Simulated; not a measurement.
# Simulated STM of Au(100)-p(2x2)-La surface alloy, part 2 of 3

Wanted: filled- and empty-state images of Au(100)-p(2x2)-La surface alloy.

Plane-wave DFT, PBE-D3(BJ), built-in PAW (the session's first sound run).

So far, work function, upper face (eV): step 2 (relaxing the slab) 3.37.

**3. Band densities for the images**

This step: plane-wave DFT, PBE-D3(BJ), built-in PAW; Tersoff-Hamann images.

In the Tersoff-Hamann model the current follows the density of the states between the Fermi level and the bias, at the tip's place. That density is a faint tail, so the mesh is dense, empty bands are added and converged tightly, and narrow windows give the spectrum.

Input file input.yaml:

```yaml
crystal:
  lattice:
    - [5.7699913345, 0.0, 0.0]
    - [0.0, 5.7699913345, 0.0]
    - [0.0, 0.0, 24.556]
  atoms:
    - { symbol: Au, position: [0.25, 0.25, 0.346147581] }
    - { symbol: Au, position: [0.25, 0.75, 0.346147581] }
    - { symbol: Au, position: [0.75, 0.25, 0.346147581] }
    - { symbol: Au, position: [0.75, 0.75, 0.346147581] }
    - { symbol: Au, position: [0.0, 0.0, 0.4292230005] }
    - { symbol: Au, position: [0.0, 0.5, 0.4292230005] }
    - { symbol: Au, position: [0.5, 0.0, 0.4292230005] }
    - { symbol: Au, position: [0.5, 0.5, 0.4292230005] }
    - { symbol: Au, position: [0.2521020773, 0.2521020773, 0.5147743235] }
    - { symbol: Au, position: [0.2521020773, 0.7478979227, 0.5147743235] }
    - { symbol: Au, position: [0.7478979227, 0.2521020773, 0.5147743235] }
    - { symbol: Au, position: [0.7478979227, 0.7478979227, 0.5147743235] }
    - { symbol: Au, position: [0.0, 0.0, 0.6049357255] }
    - { symbol: Au, position: [0.0, 0.5, 0.6009286747] }
    - { symbol: Au, position: [0.5, 0.0, 0.6009286747] }
    - { symbol: La, position: [0.5, 0.5, 0.6211952491] }
kpoints:
  mp_grid: { grid: [10, 10, 1] }
hamiltonian:
  xc: pbe
  dispersion: d3bj
scf:
  occupations: { method: fermi_dirac, width: 0.05 }
  convergence: { dr2_threshold: 1.0e-09 }
  n_extra_bands: 31
efield:
  axis: 3
  dipole_correction: true
  ramp_position: 0.97
  ramp_width: 0.06
output:
  band_densities:
    - { e_range: [-0.3, 0] }
    - { e_range: [-1.0, 0] }
    - { e_range: [-2.0, 0] }
    - { e_range: [0, 0.3] }
    - { e_range: [0, 1.0] }
    - { e_range: [0, 2.0] }
    - { e_range: [-2.0, -1.8] }
    - { e_range: [-1.8, -1.6] }
    - { e_range: [-1.6, -1.4] }
    - { e_range: [-1.4, -1.2] }
    - { e_range: [-1.2, -1.0] }
    - { e_range: [-1.0, -0.8] }
    - { e_range: [-0.8, -0.6] }
    - { e_range: [-0.6, -0.4] }
    - { e_range: [-0.4, -0.2] }
    - { e_range: [-0.2, 0.0] }
    - { e_range: [0.0, 0.2] }
    - { e_range: [0.2, 0.4] }
    - { e_range: [0.4, 0.6] }
    - { e_range: [0.6, 0.8] }
    - { e_range: [0.8, 1.0] }
    - { e_range: [1.0, 1.2] }
    - { e_range: [1.2, 1.4] }
    - { e_range: [1.4, 1.6] }
    - { e_range: [1.6, 1.8] }
    - { e_range: [1.8, 2.0] }
  band_residual_tolerance: 0.0001
  dos: { projected: true, e_range: [-5, 4] }
  write_potential: true
  write_density: true
  volumetric_format: npy
```

On the command line:

```
> dft run input.yaml --threads 4 --pin off --max-ram 12288MiB --backend cpu --events-out ev --progress --plain --runs-dir out
```

Numbers of over 12 decimals in the logs are rounded to 6 here.

The program printed:

```text
La: projections on atomic orbitals take those of the free atom [Kr 4d10] 4f0 5s2 5p6 5d1 6s2, of charge +0.00 (hamiltonian.pseudopotentials.projection_atoms); the dataset's partial waves leave at most 1.9e-5 of an orbital's norm unspanned inside its sphere
[...]
Crystal: 16 atoms, lattice volume = 817.538 Å³
Basis set: ecut = 420 eV, 16087 PW (Γ)
Bands: 179, of which v1, the nominal top of the filled ones, is band 148 counted from 1 (147 counted from 0)
Symmetry: 8 space group operations
[...]
k-points: 21 of 100
[...]
SCF iter   1: F=—  HF=-203496.417269 eV  |F-HF|=—  |Δ(HF+E_count)|=         —  Δρ=3.12e-3  dr2=9.45e-1  ethr=1.77e-3  p=0.313 e·Å  D=6.92e-2 V/Å  ΔV_dip=-1.70 eV  dr2_dipole=7.87e-2  V_vac-E_F(+/−)=3.00/4.70 eV  ⟨swp⟩=7.0  Hψ=14091  notcnv=0  defer=191
[...]
SCF iter  11: F=-203496.378972 eV  HF=-203496.378972 eV  |F-HF|=1.54e-9  |Δ(HF+E_count)|=   8.03e-9  Δρ=2.86e-7  dr2=7.24e-10  ethr=1.00e-12  p=0.322 e·Å  D=7.12e-2 V/Å  ΔV_dip=-1.75 eV  dr2_dipole=3.47e-13  V_vac-E_F(+/−)=3.35/5.10 eV  ⟨swp⟩=20.8  Hψ=16243  notcnv=0
SCF 1 converged in 11 iterations: F = -203496.378972 eV  dr2 = 7.24e-10
[...]
NSCF: frozen V_eff on 8 k-points
efield: sawtooth ramp at fractional position 0.9700 (kept from the solve that this one continues, or follows in the run), width 0.0600; the density the first Hamiltonian is built on has a dipole p = 0.322 e·Å; the dipole correction subtracts the counter field D = 7.12e-2 V/Å, which shifts the + side's vacuum level by -1.75 eV against the − side's; the planar-averaged density in the ramp window peaks in size at 2.1e-5 e/Å³
[...]
SCF converged after 11 iterations
Free energy (F): -203496.378972 eV
[...]
Internal energy: -203496.339262 eV  (E = F + TS)
E sigma→0 (E₀):  -203496.359117 eV
Entropy (-TS):   -0.039709 eV (-2.482 meV/atom)
Fermi energy:    4.243332 eV
Dipole field:    D = 0.071241 V/Å  (p = 0.321866 e·Å, saw-weighted, corrected)
Work function:   Φ+ = 3.3481 eV   Φ− = 5.0975 eV
[...]
--- Band table (eV; the first three rows and the last of 21) ---
  k-point 0: bands = [... 144 lower, 3.8870, 4.0838, 4.0838, 4.4156, 4.4156, 4.4247, 4.4307, 4.6833, ... 27 higher]
  k-point 1: bands = [... 144 lower, 3.3971, 3.8343, 4.1606, 4.4577, 4.4601, 4.5661, 4.7078, 5.1277, ... 27 higher]
  k-point 2: bands = [... 144 lower, 3.5171, 3.7667, 4.2982, 4.3135, 4.6031, 4.7481, 4.8775, 5.3747, ... 27 higher]
  k-point 20: bands = [... 144 lower, 2.6290, 2.6290, 3.0871, 3.8464, 3.8464, 4.0489, 5.0594, 5.2278, ... 27 higher]
--- Band densities, each state counted as filled ---
  window                                       electrons  max residual (eV)  cut levels
  e_range: [-0.3, 0]                            1.500000             2.4e-6           0
  e_range: [-1, 0]                              5.260000             2.4e-6           0
  e_range: [-2, 0]                             16.700000             2.4e-6           0
  e_range: [0, 0.3]                             2.320000             3.1e-5           0
  e_range: [0, 1]                               6.720000             4.3e-5           0
  e_range: [0, 2]                              26.100000             3.9e-5           0
  e_range: [-2, -1.8]                           6.020000             1.7e-6           0
  e_range: [-1.8, -1.6]                         1.900000             1.8e-6           0
  e_range: [-1.6, -1.4]                         1.460000             2.0e-6           0
  e_range: [-1.4, -1.2]                         0.720000             1.8e-6           0
  e_range: [-1.2, -1]                           1.340000             1.7e-6           0
  e_range: [-1, -0.8]                           1.200000             1.2e-6           0
  e_range: [-0.8, -0.6]                         0.980000             1.3e-6           0
  e_range: [-0.6, -0.4]                         1.280000             1.3e-6           0
  e_range: [-0.4, -0.2]                         0.940000             1.5e-6           0
  e_range: [-0.2, 0]                            0.860000             2.4e-6           0
  e_range: [0, 0.2]                             1.440000             2.9e-5           0
  e_range: [0.2, 0.4]                           1.480000             3.5e-5           0
  e_range: [0.4, 0.6]                           1.460000             4.3e-5           0
  e_range: [0.6, 0.8]                           0.720000             3.3e-5           0
  e_range: [0.8, 1]                             1.620000             3.0e-5           0
  e_range: [1, 1.2]                             1.320000             2.8e-5           0
  e_range: [1.2, 1.4]                           4.860000             2.7e-5           0
  e_range: [1.4, 1.6]                           9.480000             3.4e-5           0
  e_range: [1.6, 1.8]                           1.740000             3.0e-5           0
  e_range: [1.8, 2]                             1.980000             2.8e-5           0
```

Wall time 2.2 min (4 threads of Intel Xeon Platinum 8223CL at 3.00GHz (Skylake/Cascade Lake), shared host); peak memory 4.8 GiB.

Numbers from this step:

```yaml
energy_at_zero_smearing: -203496.3591 eV
work_function_upper_face: 3.348 eV
work_function_lower_face: 5.097 eV
dipole_along_the_normal: 0.3219 e·Å
decay_constant_at_minus_0p3_v: 1.029 Å⁻¹
decay_constant_at_minus_1_v: 1.029 Å⁻¹
decay_constant_at_minus_2_v: 1.059 Å⁻¹
decay_constant_at_plus_0p3_v: 1.005 Å⁻¹
decay_constant_at_plus_1_v: 0.9170 Å⁻¹
decay_constant_at_plus_2_v: 0.7045 Å⁻¹
step_between_the_vacuum_levels: -1.749 eV
```

Tip height over the top atom over a1 and a2. Constant current at the density 1.600e-04 e/Å^3, sample bias +0.3 V.

Ten even steps from '_' (2.57 Å) to '@' (3.19 Å):
```
======++++**##%%@@@@@@@@@@%%##**++++====
======++++**##%%@@@@@@@@@@%%##**++++====
++++++++++**####%%@@@@@@%%####**++++++++
++++++++++****####%%%%%%####****++++++++
****************##########**************
########**************************######
%%%%%%####****++==========++****####%%%%
@@@@@@%%####**==--::::::--==**####%%@@@@
@@@@@@@@%%##**==::..__..::==**##%%@@@@@@
@@@@@@@@%%##**==::______::==**##%%@@@@@@
@@@@@@@@%%##**==::..__..::==**##%%@@@@@@
@@@@@@%%####**==--::::::--==**####%%@@@@
%%%%%%####****++==========++****####%%%%
########**************************######
****************##########**************
++++++++++****####%%%%%%####****++++++++
++++++++++**####%%@@@@@@%%####**++++++++
======++++**##%%@@@@@@@@@@%%##**++++====
======++++**##%%@@@@@@@@@@%%##**++++====
======++++**##%%@@@@@@@@@@%%##**++++====
```
Columns: a1 from 0 to 0.95; rows upwards: a2 from 0 to 0.95.

Tip height over the top atom over a1 and a2. Constant current at the density 7.988e-06 e/Å^3, sample bias +0.3 V.

Ten even steps from '_' (4.07 Å) to '@' (4.63 Å):
```
######%%%%%%%%@@@@@@@@@@@@@@%%%%%%%%####
######%%%%%%%%@@@@@@@@@@@@@@%%%%%%%%####
%%%%%%%%%%%%%%%%%%%%%%%%%%%%%%%%%%%%%%%%
%%%%%%%%%%######################%%%%%%%%
%%%%%%%%########**********########%%%%%%
@@%%%%%%####****++++++++++****####%%%%%%
@@@@@@%%####**++==------==++**####%%@@@@
@@@@@@%%##**++==--::..::--==++**##%%@@@@
@@@@@@%%##**++--::..__..::--++**##%%@@@@
@@@@@@%%##**++--..______..--++**##%%@@@@
@@@@@@%%##**++--::..__..::--++**##%%@@@@
@@@@@@%%##**++==--::..::--==++**##%%@@@@
@@@@@@%%####**++==------==++**####%%@@@@
@@%%%%%%####****++++++++++****####%%%%%%
%%%%%%%%########**********########%%%%%%
%%%%%%%%%%######################%%%%%%%%
%%%%%%%%%%%%%%%%%%%%%%%%%%%%%%%%%%%%%%%%
######%%%%%%%%@@@@@@@@@@@@@@%%%%%%%%####
######%%%%%%%%@@@@@@@@@@@@@@%%%%%%%%####
######%%%%%%@@@@@@@@@@@@@@@@@@%%%%%%####
```
Columns: a1 from 0 to 0.95; rows upwards: a2 from 0 to 0.95.

Tip height over the top atom over a1 and a2. Constant current at the density 4.976e-04 e/Å^3, sample bias +2 V.

Ten even steps from '_' (4.00 Å) to '@' (4.86 Å):
```
______....::--==============--::....____
____....::----==++++++++++==----::....__
......::----==++++******++++==----::....
....::----==++******##******++==----::..
::::----==++**##############**++==----::
------==++**####%%%%%%%%%%####**++==----
--====++**####%%%%@@@@@@%%%%####**++====
====++++**##%%%%@@@@@@@@@@%%%%##**++++==
====++****##%%@@@@@@@@@@@@@@%%##****++==
====++**####%%@@@@@@@@@@@@@@%%####**++==
====++****##%%@@@@@@@@@@@@@@%%##****++==
====++++**##%%%%@@@@@@@@@@%%%%##**++++==
--====++**####%%%%@@@@@@%%%%####**++====
------==++**####%%%%%%%%%%####**++==----
::::----==++**##############**++==----::
....::----==++******##******++==----::..
......::----==++++******++++==----::....
____....::----==++++++++++==----::....__
______....::--==============--::....____
______....::----==========----::....____
```
Columns: a1 from 0 to 0.95; rows upwards: a2 from 0 to 0.95.

Tip height over the top atom over a1 and a2. Constant current at the density 1.577e-05 e/Å^3, sample bias -2 V.

Values in Å, 12 rows by 16 columns, each cell a mean:
```
4.52 4.52 4.52 4.53 4.54 4.55 4.56 4.57 4.58 4.57 4.56 4.55 4.54 4.53 4.52 4.52
4.53 4.53 4.52 4.52 4.52 4.53 4.53 4.53 4.54 4.53 4.53 4.52 4.52 4.52 4.52 4.53
4.54 4.53 4.53 4.51 4.50 4.49 4.48 4.47 4.47 4.47 4.48 4.49 4.50 4.51 4.53 4.54
4.56 4.55 4.53 4.51 4.47 4.43 4.40 4.38 4.37 4.38 4.41 4.44 4.48 4.51 4.54 4.55
4.58 4.57 4.54 4.51 4.45 4.40 4.34 4.31 4.29 4.31 4.35 4.40 4.47 4.51 4.55 4.57
4.59 4.58 4.55 4.51 4.44 4.38 4.31 4.26 4.24 4.27 4.32 4.39 4.46 4.52 4.56 4.58
4.58 4.57 4.55 4.51 4.45 4.38 4.33 4.28 4.27 4.29 4.34 4.40 4.46 4.51 4.55 4.58
4.57 4.56 4.54 4.51 4.46 4.42 4.38 4.35 4.34 4.36 4.38 4.42 4.47 4.51 4.54 4.56
4.55 4.54 4.53 4.51 4.48 4.46 4.44 4.43 4.43 4.44 4.45 4.47 4.49 4.51 4.53 4.54
4.53 4.53 4.52 4.52 4.51 4.51 4.51 4.51 4.52 4.51 4.51 4.51 4.51 4.52 4.52 4.53
4.52 4.52 4.52 4.53 4.53 4.54 4.55 4.56 4.56 4.56 4.55 4.54 4.53 4.53 4.52 4.52
4.52 4.52 4.52 4.53 4.54 4.56 4.57 4.58 4.59 4.58 4.57 4.56 4.54 4.53 4.52 4.52
```
Columns: a1 from 0 to 0.95; rows upwards: a2 from 0 to 0.95.

Density over a1 and a2. Constant height 4.5 Å over the top atom, sample bias +1 V.

Values in units of 1e-5 e/Å³, 12 rows by 16 columns, each cell a mean:
```
2.5 2.5 2.5 2.5 2.6 2.8 2.9 2.9 3.0 2.9 2.8 2.7 2.6 2.5 2.5 2.5
2.5 2.5 2.5 2.6 2.6 2.7 2.8 2.9 2.9 2.8 2.8 2.7 2.6 2.6 2.5 2.5
2.6 2.6 2.6 2.6 2.6 2.7 2.7 2.7 2.8 2.7 2.7 2.7 2.6 2.6 2.6 2.6
2.8 2.8 2.7 2.7 2.7 2.6 2.6 2.6 2.6 2.6 2.6 2.6 2.7 2.7 2.7 2.8
2.9 2.9 2.8 2.8 2.7 2.6 2.5 2.5 2.5 2.5 2.6 2.6 2.7 2.8 2.8 2.9
3.0 3.0 2.9 2.8 2.7 2.6 2.5 2.4 2.4 2.4 2.5 2.6 2.7 2.8 2.9 3.0
2.9 2.9 2.9 2.8 2.7 2.6 2.5 2.5 2.4 2.5 2.5 2.6 2.7 2.8 2.9 2.9
2.8 2.8 2.8 2.7 2.7 2.6 2.6 2.6 2.6 2.6 2.6 2.6 2.7 2.7 2.8 2.8
2.7 2.7 2.7 2.7 2.7 2.7 2.7 2.7 2.7 2.7 2.7 2.7 2.6 2.7 2.7 2.7
2.5 2.5 2.6 2.6 2.6 2.7 2.8 2.8 2.8 2.8 2.8 2.7 2.6 2.6 2.6 2.5
2.5 2.5 2.5 2.6 2.6 2.7 2.8 2.9 2.9 2.9 2.8 2.7 2.6 2.5 2.5 2.5
2.4 2.5 2.5 2.5 2.6 2.8 2.9 3.0 3.0 2.9 2.9 2.7 2.6 2.5 2.5 2.5
```
Columns: a1 from 0 to 0.95; rows upwards: a2 from 0 to 0.95.

Table of local density of states 4 A over the top atom by energy, zero at the Fermi level; values in e/(Å³ eV):

```
energy (eV)  mean over the cell  over La (atom 16)  over Au (atom 13)
      -1.90              8.9e-6             5.4e-6             1.1e-5
      -1.70              8.2e-6             4.7e-6             8.6e-6
      -1.50              7.9e-6             4.1e-6             8.2e-6
      -1.30              7.1e-6             4.2e-6             8.2e-6
      -1.10              1.6e-5             7.1e-6             2.0e-5
      -0.90              2.1e-5             9.9e-6             2.0e-5
      -0.70              2.7e-5             1.4e-5             3.0e-5
      -0.50              7.0e-5             4.2e-5             6.6e-5
      -0.30              3.5e-5             2.4e-5             2.8e-5
      -0.10              2.8e-5             9.0e-6             3.3e-5
       0.10              7.3e-5             3.4e-5             7.0e-5
       0.30              5.9e-5             3.3e-5             4.9e-5
       0.50              5.4e-5             5.5e-5             5.3e-5
       0.70              1.9e-5             1.8e-5             1.7e-5
       0.90              1.3e-4             1.6e-4             1.1e-4
       1.10              1.2e-4             1.5e-4             7.7e-5
       1.30              1.6e-4             2.1e-4             1.7e-4
       1.50             0.00170            0.00325             9.5e-4
       1.70              8.8e-4            0.00186             4.1e-4
       1.90             0.00189            0.00462             5.9e-4
```

States from -2 to 0 eV. Planar mean of the window's density against height over the top atom:

```
height over the top atom (Å)  planar mean of the window's density (e/Å³)
                        1.50                                     0.00772
                        1.75                                     0.00475
                        2.00                                     0.00289
                        2.25                                     0.00174
                        2.50                                     0.00105
                        2.75                                      6.3e-4
                        3.00                                      3.7e-4
                        3.25                                      2.2e-4
                        3.50                                      1.3e-4
                        3.75                                      7.8e-5
                        4.00                                      4.6e-5
                        4.25                                      2.7e-5
                        4.50                                      1.6e-5
                        4.75                                      9.2e-6
                        5.00                                      5.4e-6
                        5.25                                      3.2e-6
                        5.50                                      1.8e-6
                        5.75                                      1.1e-6
                        6.00                                      6.3e-7
                        6.25                                      3.7e-7
                        6.50                                      2.2e-7
                        6.75                                      1.3e-7
                        7.00                                      7.4e-8
                        7.25                                      4.3e-8
```

Projected DOS per atom over height of the atomic layer and energy from the Fermi level. Layers: Au4 Au4 Au4 Au3 La from below.

Ten even steps from '0' (0.1 states/eV) to '9' (25.4 states/eV), each cell a mean:
```
00000
00000
00001
00001
00001
00004
00009
00000
00000
00000
00000
00000
00000
00000
10000
11000
10000
10010
00000
00010
00010
00010
```
Columns: height of the atomic layer (Å) from 8.5 to 15.3 (not evenly spaced); rows upwards: energy from the Fermi level (eV) from -4.97 to 3.92.

Band density in the ca plane at fractional y = 0.500, with atoms of Au and La within 0.2 Å of it.

Ten steps, logarithmic in the rise over the least value, from '0' (0.00 × 1e-2 Å⁻³) to '9' (2.64 × 1e-2 Å⁻³), each cell a mean:
```
34444456899875444445798677643210000000000000
34555556777765455544566777543210000000000000
34555545566554555555456776543110000000000000
34555544555544556666667776542100000000000000
34555445566544555666677876532100000000000000
33444456788754445667787876532100000000000000
23334456899863345566789988642100000000000000
23333457899864344566689988642100000000000000
23444456888853345566788887532100000000000000
34444445677644455667777876532100000000000000
34555544555544556666667776542100000000000000
44555545555544556665557776542110000000000000
34555545677654555554456776543210000000000000
34455456888865444444787777543210000000000000
34444456899875444445799677643210000000000000
```
Columns run along c (16.0 Å, from fractional 0.29 to 0.94 of the cell), rows up along a (5.8 Å). Atoms in or near the plane, at fractional coordinates: Au at (0.43, 0.00), Au at (0.43, 0.50), Au at (0.60, 0.00), La at (0.62, 0.50).

Band density in the ca plane at fractional y = 0.500, with atoms of Au and La within 0.2 Å of it.

Ten steps, logarithmic in the rise over the least value, from '0' (0.00 Å⁻³) to '9' (0.11 Å⁻³), each cell a mean:
```
23444346899864433335798777543110000000000000
34444445788754444433566776542110000000000000
34555444555544455544446776532100000000000000
34555443444434455555556766432100000000000000
34455444555434455555566765432100000000000000
33444445788753445556676765421000000000000000
23344446899864344555678777531000000000000000
23334456899864344555578887531000000000000000
23444446889854445555677776431000000000000000
34444445677644455555666765421100000000000000
34555444444434455555556765432100000000000000
34555444444444455554456776532100000000000000
34454444666654444443456776542110000000000000
33444445888864444334687776542110000000000000
23343346899865433335799677543110000000000000
```
Columns run along c (16.0 Å, from fractional 0.29 to 0.94 of the cell), rows up along a (5.8 Å). Atoms in or near the plane, at fractional coordinates: Au at (0.43, 0.00), Au at (0.43, 0.50), Au at (0.60, 0.00), La at (0.62, 0.50).

Band density in the ca plane at fractional y = 0.500, with atoms of Au and La within 0.2 Å of it.

Values in Å⁻³, 8 rows by 16 columns, each cell a mean:
```
0.01 0.01 0.04 0.32 0.12 0.01 0.01 0.07 0.07 0.03 0.00 0.00 0.00 0.00 0.00 0.00
0.02 0.03 0.02 0.04 0.02 0.02 0.02 0.01 0.04 0.02 0.00 0.00 0.00 0.00 0.00 0.00
0.01 0.02 0.02 0.09 0.04 0.02 0.02 0.02 0.03 0.01 0.00 0.00 0.00 0.00 0.00 0.00
0.01 0.01 0.04 0.40 0.13 0.01 0.02 0.03 0.06 0.03 0.00 0.00 0.00 0.00 0.00 0.00
0.01 0.01 0.04 0.33 0.12 0.01 0.02 0.03 0.05 0.02 0.00 0.00 0.00 0.00 0.00 0.00
0.01 0.02 0.02 0.04 0.02 0.02 0.02 0.02 0.04 0.01 0.00 0.00 0.00 0.00 0.00 0.00
0.01 0.02 0.02 0.09 0.04 0.02 0.01 0.02 0.05 0.02 0.00 0.00 0.00 0.00 0.00 0.00
0.01 0.01 0.04 0.38 0.13 0.01 0.01 0.10 0.09 0.03 0.00 0.00 0.00 0.00 0.00 0.00
```
Columns run along c (16.0 Å, from fractional 0.29 to 0.94 of the cell), rows up along a (5.8 Å). Atoms in or near the plane, at fractional coordinates: Au at (0.43, 0.00), Au at (0.43, 0.50), Au at (0.60, 0.00), La at (0.62, 0.50).

By hand: a state at energy E under a flat barrier decays with κ = 0.512 √(barrier in eV) Å⁻¹. For the window at +0.3 V the mean barrier is 3.35 − (+0.15) = 3.20 eV, so κ = 0.92 Å⁻¹ for states at the zone centre; the fit gives 1.01 Å⁻¹. It is larger, as for states with momentum along the surface, which decay faster.

Over the biases and setpoints the corrugation runs from 0.12 to 1.4 Å.

(Continued in part 3 of 3.)

[Logs are printed without paths, hosts, clocks, repeated set-up lines and the standing remarks that a program may print on its own settings, such as how far it seeks lower states.]

[Hosts, paths, dates, database ids (printed as entryN), source tags and the programs' standing remarks are cut or masked in the printed files.]
